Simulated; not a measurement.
# The gap of C3N4 (graphitic carbon nitride, triazine, flat): a ladder of methods and an error budget, part 2 of 3

The study climbs from cheap functionals to G0W0 on C3N4 (graphitic carbon nitride, triazine, flat) and then asks what each convergence step is worth.

Density functionals, hybrids, G0W0, plane waves, PAW. Known limits of the many-body steps: not at the basis limit; coarse mesh for a sheet.

So far. Step 3 (PBE bands): The gap is direct, at Γ. Step 4 (r2SCAN): The gap stands +0.41 eV against PBE.

## 5. HSE06

HSE06 mixes in a quarter of exact exchange at short range. Exchange couples all pairs of k points, which makes a full band path dear, so levels are read on the mesh and at chosen points.

This step: DFT, HSE06, plane waves, PAW; PAW set soft_1.

The input, input.yaml:

```yaml
crystal:
  lattice:
    - [4.7816677628, 0.0, 0.0]
    - [-2.3908338814, 4.141045755, 0.0]
    - [0.0, 0.0, 23.2]
  atoms:
    - { symbol: C, position: [0.1865246384, 0.8432623192, 0.5] }
    - { symbol: C, position: [0.6567376808, 0.3134753616, 0.5] }
    - { symbol: C, position: [0.6567376808, 0.8432623192, 0.5] }
    - { symbol: "N", position: [0.3368037031, 0.1631962969, 0.5] }
    - { symbol: "N", position: [0.3368037031, 0.6736074062, 0.5] }
    - { symbol: "N", position: [0.8263925938, 0.1631962969, 0.5] }
    - { symbol: "N", position: [0.8333333333, 0.6666666667, 0.5] }
  periodic: [true, true, false]
kpoints:
  mp_grid: { grid: [3, 3, 1] }
  band_path:
    path: [[0.0, 0.0, 0.0], [0.5, 0.0, 0.0], [0.3333333333, 0.3333333333, 0.0]]
    npoints: 1
hamiltonian:
  xc: hse06
  pseudopotentials: { kind: paw, paw: { folder: soft_1 } }
scf:
  occupations: { method: fixed }
  n_extra_bands: 6
  convergence: { dr2_threshold: 1.0e-10 }
output:
  eigenvalues: true
  write_density: true
  write_potential: true
  elf: true
  volumetric_format: npy
```

Run with:

```sh
> dft run input.yaml --threads 4 --pin off --max-ram 17510MiB --backend cpu --events-out ev --progress --plain --runs-dir out
```

Numbers of over 12 decimals in the logs are rounded to 6 here.

What it wrote:

```text
[...]
davidson cushion auto → on  (no smearing: the cushion is to keep the highest requested band from converging to the state above it; pin scf.eigensolver.cushion to override)
Crystal: 7 atoms, lattice volume = 459.386 Å³
Basis set: ecut = 420 eV, 8879 PW (Γ)
Bands: 22, of which v1, the nominal top of the filled ones, is band 16 counted from 1 (15 counted from 0)
Symmetry: 12 space group operations
[...]
k-points: 3 of 9 (time reversal used)
[...]
Internal energy: -2285.567537 eV  (E = F + TS)
E sigma→0 (E₀):  -2285.567537 eV
Fermi energy:    -5.685146 eV
[...]
--- Band table (eV) ---
  k-point 0: bands = [... 12 lower, -8.9692, -8.1048, -5.6851, -5.6851, -2.4458, -2.4458, -0.7266, -0.1111, ... 2 higher]
  k-point 1: bands = [... 12 lower, -9.1569, -7.7066, -7.4968, -6.0463, -1.8044, -0.7484, 0.2316, 0.8622, ... 2 higher]
  k-point 2: bands = [... 12 lower, -9.4366, -9.3530, -6.8870, -6.8304, -2.0106, 0.8040, 1.9012, 2.0504, ... 2 higher]
  the weakly bound empty levels are not read free of the cell's end (exact_exchange)
[key lines of the parts left out:]
Free energy (F): -2285.567537 eV
```

Run time: 42 s. Hardware: 4 threads of Arm Neoverse V1, shared host; peak memory 0.85 GiB; 2.3 min of CPU time.

Numbers from this step:

* gap: 3.239 eV
* valence top at: Γ
* conduction bottom at: Γ
* least direct gap: 3.239 eV
* ionisation potential (top face): 5.685 eV
* electron affinity (top face): 2.446 eV

The gap stands +1.60 eV against PBE.

## 6. PBE0

PBE0 keeps its quarter of exact exchange at all distances, which suits crystals with ε∞ near 4 best.

This step: DFT, PBE0, plane waves, PAW; PAW set soft_1.

Edit input.yaml of step 5 so:

```diff
@@ -20,3 +20,3 @@
 hamiltonian:
-  xc: hse06
+  xc: pbe0
   pseudopotentials: { kind: paw, paw: { folder: soft_1 } }
@@ -25,8 +25,3 @@
   n_extra_bands: 6
-  convergence: { dr2_threshold: 1.0e-10 }
 output:
   eigenvalues: true
-  write_density: true
-  write_potential: true
-  elf: true
-  volumetric_format: npy
```

What it wrote:

```text
[...]
Crystal: 7 atoms, lattice volume = 459.386 Å³
Basis set: ecut = 420 eV, 8879 PW (Γ)
Bands: 22, of which v1, the nominal top of the filled ones, is band 16 counted from 1 (15 counted from 0)
Symmetry: 12 space group operations
[...]
k-points: 3 of 9 (time reversal used)
[...]
Internal energy: -2285.979479 eV  (E = F + TS)
E sigma→0 (E₀):  -2285.979479 eV
Fermi energy:    -6.085619 eV
[...]
--- Band table (eV) ---
  k-point 0: bands = [... 12 lower, -9.3663, -8.4978, -6.0856, -6.0856, -2.0772, -2.0772, -0.4643, 0.0285, ... 2 higher]
  k-point 1: bands = [... 12 lower, -9.5589, -8.1166, -7.8842, -6.4488, -1.4316, -0.3662, 0.4970, 1.0030, ... 2 higher]
  k-point 2: bands = [... 12 lower, -9.8497, -9.7691, -7.2621, -7.2387, -1.6470, 1.2029, 2.1957, 2.3297, ... 2 higher]
  the weakly bound empty levels are not read free of the cell's end (exact_exchange)
[key lines of the parts left out:]
Free energy (F): -2285.979479 eV
```

The job ended after 39 s (4 threads; peak memory 0.87 GiB; 2.2 min of CPU time).

Numbers from this step:

| Item | Value |
| --- | --- |
| gap | 4.008 eV |
| valence top at | Γ |
| conduction bottom at | Γ |
| least direct gap | 4.008 eV |
| ionisation potential (top face) | 6.086 eV |
| electron affinity (top face) | 2.077 eV |

The gap stands +2.37 eV against PBE.

## 7. G0W0, 3×3×1 mesh, 89 empty bands, screening to 19.5 eV, PAW set soft_1 files

Now the one-shot GW correction: screening in the RPA, then the self-energy of the levels asked for. This step takes PAW set soft_1 files.

This step: G0W0 on PBE, plane waves, PAW; PAW set soft_1.

Edit input.yaml of step 6 so:

```diff
@@ -16,7 +16,4 @@
   mp_grid: { grid: [3, 3, 1] }
-  band_path:
-    path: [[0.0, 0.0, 0.0], [0.5, 0.0, 0.0], [0.3333333333, 0.3333333333, 0.0]]
-    npoints: 1
 hamiltonian:
-  xc: pbe0
+  xc: pbe
   pseudopotentials: { kind: paw, paw: { folder: soft_1 } }
@@ -24,4 +21,7 @@
   occupations: { method: fixed }
-  n_extra_bands: 6
-output:
-  eigenvalues: true
+gw:
+  n_empty_bands: 89
+  ecut_chi: 19.5
+  qp_bands: [v2, c2]
+  qp_kpoints: band_edges
+  screening: { model: contour_deformation }
```

What it wrote:

```text
[...]
Crystal: 7 atoms, lattice volume = 459.386 Å³
Basis set: ecut = 420 eV, 8879 PW (Γ)
Bands: 23, of which v1, the nominal top of the filled ones, is band 16 counted from 1 (15 counted from 0)
Symmetry: 12 space group operations
[...]
k-points: 3 of 9 (time reversal used)
[...]
1    18     -1.3322   -10.3459    -3.3070   -15.9934  0.7823     1.2938     1.0083  root ?
     2    15     -6.2087   -20.1411     2.2907   -17.5010  0.7928    -6.5606    -6.5582  root
     2    16     -5.5847   -23.7962     4.0373   -18.6326  0.7612    -6.7576    -6.7111  root
     2    17     -2.4983   -10.3651    -2.7865   -15.5508  0.7990     0.0937    -0.0991  root ?
     2    18      0.0333   -10.7222    -3.6801   -17.2087  0.7337     2.7545     2.8397  root
[key lines of the parts left out:]
SCF converged after 9 iterations
Free energy (F): -2286.259150 eV
Fermi energy:    -4.516078 eV
```

Run time: 8.6 s. Hardware: 4 threads; peak memory 0.88 GiB; 31 s of CPU time.

Numbers from this step:

```
bands summed                                 : 105
plane waves in the screening matrix          : 95
G0W0 gap on the mesh                         : 4.994 eV
k of the valence top                         : 0, 0, 0
k of the conduction bottom                   : 0, 0, 0
starting gap on the mesh                     : 1.638 eV
least direct G0W0 gap on the computed points : 4.994 eV
```

The gap on the mesh goes from 1.64 eV to 4.99 eV, a correction of +3.36 eV. The program marks an edge row as in doubt. Between the two edge states, bare exchange in place of the xc potential would open the gap by 9.79 eV, and correlation takes back 6.44 eV.

## 8. G0W0, 3×3×1 mesh, 254 empty bands, screening to 39 eV, PAW set soft_1 files

Another rung: the empty bands reach about as high as the screening cutoff, so the two stay in balance.

Edit input.yaml of step 7 so:

```diff
@@ -22,4 +22,4 @@
 gw:
-  n_empty_bands: 89
-  ecut_chi: 19.5
+  n_empty_bands: 254
+  ecut_chi: 39.0
   qp_bands: [v2, c2]
```

What it wrote:

```text
[...]
Crystal: 7 atoms, lattice volume = 459.386 Å³
Basis set: ecut = 420 eV, 8879 PW (Γ)
Bands: 23, of which v1, the nominal top of the filled ones, is band 16 counted from 1 (15 counted from 0)
Symmetry: 12 space group operations
[...]
k-points: 3 of 9 (time reversal used)
[...]
1    18     -1.3322   -10.3459    -3.5472   -15.9934  0.7676     0.9612     0.7680  root ?
     2    15     -6.2087   -20.1411     2.2733   -17.5010  0.7706    -6.5779    -6.5755  root
     2    16     -5.5847   -23.7962     4.3566   -18.6326  0.7396    -6.4139    -6.3918  root
     2    17     -2.4983   -10.3651    -3.0724   -15.5508  0.7830    -0.2551    -0.3850  root ?
     2    18      0.0333   -10.7222    -4.4499   -17.2087  0.7206     2.4216     2.0700  root ?
[key lines of the parts left out:]
SCF converged after 9 iterations
Free energy (F): -2286.259150 eV
Fermi energy:    -4.516078 eV
```

The job ended after 31 s (4 threads; peak memory 2 GiB).

This step gave:

```
bands summed                                 : 270
plane waves in the screening matrix          : 269
G0W0 gap on the mesh                         : 4.384 eV
k of the valence top                         : 0, 0, 0
k of the conduction bottom                   : 0, 0, 0
starting gap on the mesh                     : 1.638 eV
least direct G0W0 gap on the computed points : 4.384 eV
```

Against the run with 3×3×1 mesh, 89 empty bands, screening to 19.5 eV, PAW set soft_1 files, the gap moves by −0.61 eV.

## 9. G0W0, 3×3×1 mesh, 546 empty bands, screening to 65 eV, PAW set soft_1 files

Edit input.yaml of step 8 so:

```diff
@@ -21,5 +21,6 @@
   occupations: { method: fixed }
+  convergence: { dr2_threshold: 1.0e-10 }
 gw:
-  n_empty_bands: 254
-  ecut_chi: 39.0
+  n_empty_bands: 546
+  ecut_chi: 65.0
   qp_bands: [v2, c2]
```

What it wrote:

```text
[...]
Crystal: 7 atoms, lattice volume = 459.386 Å³
Basis set: ecut = 420 eV, 8879 PW (Γ)
Bands: 23, of which v1, the nominal top of the filled ones, is band 16 counted from 1 (15 counted from 0)
Symmetry: 12 space group operations
[...]
k-points: 3 of 9 (time reversal used)
[...]
1    18     -1.3325   -10.3459    -3.7964   -15.9934  0.7597     0.6492     0.5186  root ?
     2    15     -6.2090   -20.1413     2.0665   -17.5010  0.7584    -6.7887    -6.7827  root
     2    16     -5.5850   -23.7963     4.2766   -18.6326  0.7344    -6.4984    -6.4721  root
     2    17     -2.4985   -10.3651    -3.3549   -15.5509  0.7746    -0.5803    -0.6677  root
     2    18      0.0330   -10.7222    -4.6638   -17.2087  0.7144     2.1096     1.8557  root ?
[key lines of the parts left out:]
SCF converged after 11 iterations
Free energy (F): -2286.259150 eV
Fermi energy:    -4.516363 eV
```

It took 1.8 min on 4 threads; peak memory 4.6 GiB; 6.8 min of CPU time.

Numbers from this step:

```
bands summed                                 : 562
plane waves in the screening matrix          : 553
G0W0 gap on the mesh                         : 4.208 eV
k of the valence top                         : 0, 0, 0
k of the conduction bottom                   : 0, 0, 0
starting gap on the mesh                     : 1.638 eV
least direct G0W0 gap on the computed points : 4.208 eV
```

Against the run with 3×3×1 mesh, 254 empty bands, screening to 39 eV, PAW set soft_1 files, the gap moves by −0.18 eV.

## 10. G0W0, 3×3×1 mesh, 1004 empty bands, screening to 97.5 eV, PAW set soft_1 files

Edit input.yaml of step 9 so:

```diff
@@ -21,6 +21,5 @@
   occupations: { method: fixed }
-  convergence: { dr2_threshold: 1.0e-10 }
 gw:
-  n_empty_bands: 546
-  ecut_chi: 65.0
+  n_empty_bands: 1004
+  ecut_chi: 97.5
   qp_bands: [v2, c2]
```

What it wrote:

```text
[...]
Crystal: 7 atoms, lattice volume = 459.386 Å³
Basis set: ecut = 420 eV, 8879 PW (Γ)
Bands: 23, of which v1, the nominal top of the filled ones, is band 16 counted from 1 (15 counted from 0)
Symmetry: 12 space group operations
[...]
k-points: 3 of 9 (time reversal used)
[...]
SCF iter   1: F=—  HF=-2290.583921 eV  |F-HF|=—  |Δ(HF+E_count)|=         —  Δρ=5.71e-2  dr2=1.31e1  ethr=3.10e-3  ⟨swp⟩=6.7  Hψ=378  notcnv=0  defer=15
[...]
SCF iter   9: F=-2286.259150 eV  HF=-2286.259150 eV  |F-HF|=7.32e-8  |Δ(HF+E_count)|=   6.99e-7  Δρ=5.72e-6  dr2=9.66e-8  ethr=3.13e-10  ⟨swp⟩=17.3  Hψ=591  notcnv=0
SCF 1 converged in 9 iterations: F = -2286.259150 eV  dr2 = 9.66e-8
[...]
G₀W₀ screening: q 1/3
[... further progress lines ...]
[...]
SCF converged after 9 iterations
Free energy (F): -2286.259150 eV
[...]
Internal energy: -2286.259150 eV  (E = F + TS)
E sigma→0 (E₀):  -2286.259150 eV
Fermi energy:    -4.516078 eV
[...]
--- Band table (eV) ---
  k-point 0: bands = [... 12 lower, -8.1521, -7.1655, -4.5161, -4.5161, -2.8777, -2.8777, -0.9264 (-0.9267°), -0.2067 (-0.2222°), ... 3 higher]
  k-point 1: bands = [... 12 lower, -8.3290, -6.7327, -6.3939, -4.8441, -2.3147, -1.3322, 0.0187 (0.0184°), 0.7603 (0.7456°), ... 3 higher]
  k-point 2: bands = [... 12 lower, -7.9723, -7.9236, -6.2087, -5.5847, -2.4983, 0.0333, 1.6274 (1.6274°), 1.7992 (1.7991°), ... 3 higher]
  ° read free of the cell's end (the report's vacuum.weakly_bound_levels)
[...]
0    15     -4.5161   -24.3381     3.8120   -19.4882  0.7514    -5.5812    -5.5539  root
     0    16     -4.5161   -24.3381     3.8120   -19.4882  0.7514    -5.5812    -5.5539  root
     0    17     -2.8777   -10.3882    -3.4407   -15.3307  0.7745    -1.3217    -1.3759  root
     0    18     -2.8777   -10.3882    -3.4407   -15.3307  0.7745    -1.3217    -1.3759  root
     1    15     -6.3939   -23.9988     4.3713   -18.5520  0.7130    -7.5212    -7.4693  root
     1    16     -4.8441   -24.2773     3.9374   -19.2769  0.7455    -5.9373    -5.9070  root
     1    17     -2.3147   -10.8054    -3.7116   -16.1048  0.7632    -0.6589    -0.7268  root
     1    18     -1.3322   -10.3459    -4.0625   -15.9934  0.7539     0.3414     0.2528  root
     2    15     -6.2087   -20.1411     1.8418   -17.5010  0.7505    -7.0201    -7.0070  root
     2    16     -5.5847   -23.7962     4.0773   -18.6326  0.7316    -6.7115    -6.6711  root
     2    17     -2.4983   -10.3651    -3.6247   -15.5508  0.7690    -0.8772    -0.9372  root
     2    18      0.0333   -10.7222    -4.9190   -17.2087  0.7082     1.7805     1.6008  root ?
```

It took 6.2 min on 4 threads; peak memory 11 GiB.

This step gave:

| Property | Result |
| --- | --- |
| bands summed | 1020 |
| plane waves in the screening matrix | 985 |
| q-points in the mesh | 9 |
| G0W0 gap on the mesh | 4.178 eV |
| k of the valence top | 0, 0, 0 |
| k of the conduction bottom | 0, 0, 0 |
| starting gap on the mesh | 1.638 eV |
| Z at the valence top | 0.7514 |
| Z at the conduction bottom | 0.7745 |
| least direct G0W0 gap on the computed points | 4.178 eV |

Against the run with 3×3×1 mesh, 546 empty bands, screening to 65 eV, PAW set soft_1 files, the gap moves by −0.03 eV.

Limits: finite bands, cutoff and mesh; coarse mesh for a sheet. v1 is the top filled band, c1 the lowest empty one. The levels before and after the correction (eV, zero at the valence-band top of each column):

```
           conduction bottom  valence top
Kohn-Sham               1.64         0.00
     G0W0               4.18         0.00
```

```
             level  occupation  energy (eV)
Kohn-Sham  Γ v2-v1           2        0.000
Kohn-Sham  Γ c1-c2           0        1.638
     G0W0  Γ v2-v1           2        0.000
     G0W0  Γ c1-c2           0        4.178
```

The parts of the quasiparticle energy at the two band edges (eV; QP = start + Σx + Σc − Vxc):

```
       run               edge  start      Σx     Σc     Vxc     Z     QP
 105 bands        valence top  -4.52  -24.34   3.79  -19.49  0.78  -5.58
 105 bands  conduction bottom  -2.88  -10.39  -2.65  -15.33  0.80  -0.58
 270 bands        valence top  -4.52  -24.34   4.13  -19.49  0.76  -5.24
 270 bands  conduction bottom  -2.88  -10.39  -2.92  -15.33  0.79  -0.85
 562 bands        valence top  -4.52  -24.34   4.04  -19.49  0.76  -5.32
 562 bands  conduction bottom  -2.88  -10.39  -3.18  -15.33  0.78  -1.11
1020 bands        valence top  -4.52  -24.34   3.81  -19.49  0.75  -5.55
1020 bands  conduction bottom  -2.88  -10.39  -3.44  -15.33  0.77  -1.38
```

(Part 2 of 3 ends here.)

[Paths, hosts, dates, memory and timing lines, banners, echoed tables and standing remarks are left out of the program output.]

[Logs are printed without paths, hosts, clocks, repeated set-up lines and the standing remarks that a program may print on its own settings, such as how far it seeks lower states.]

[Runs of the session that timed out or met a known fault of the program may be left out.]

[Cells called generated may have been cut or substituted from an entry of the Crystallography Open Database or the Materials Project.]

[Hosts, paths, dates, database ids (printed as entryN), source tags and the programs' standing remarks are cut or masked in the printed files.]
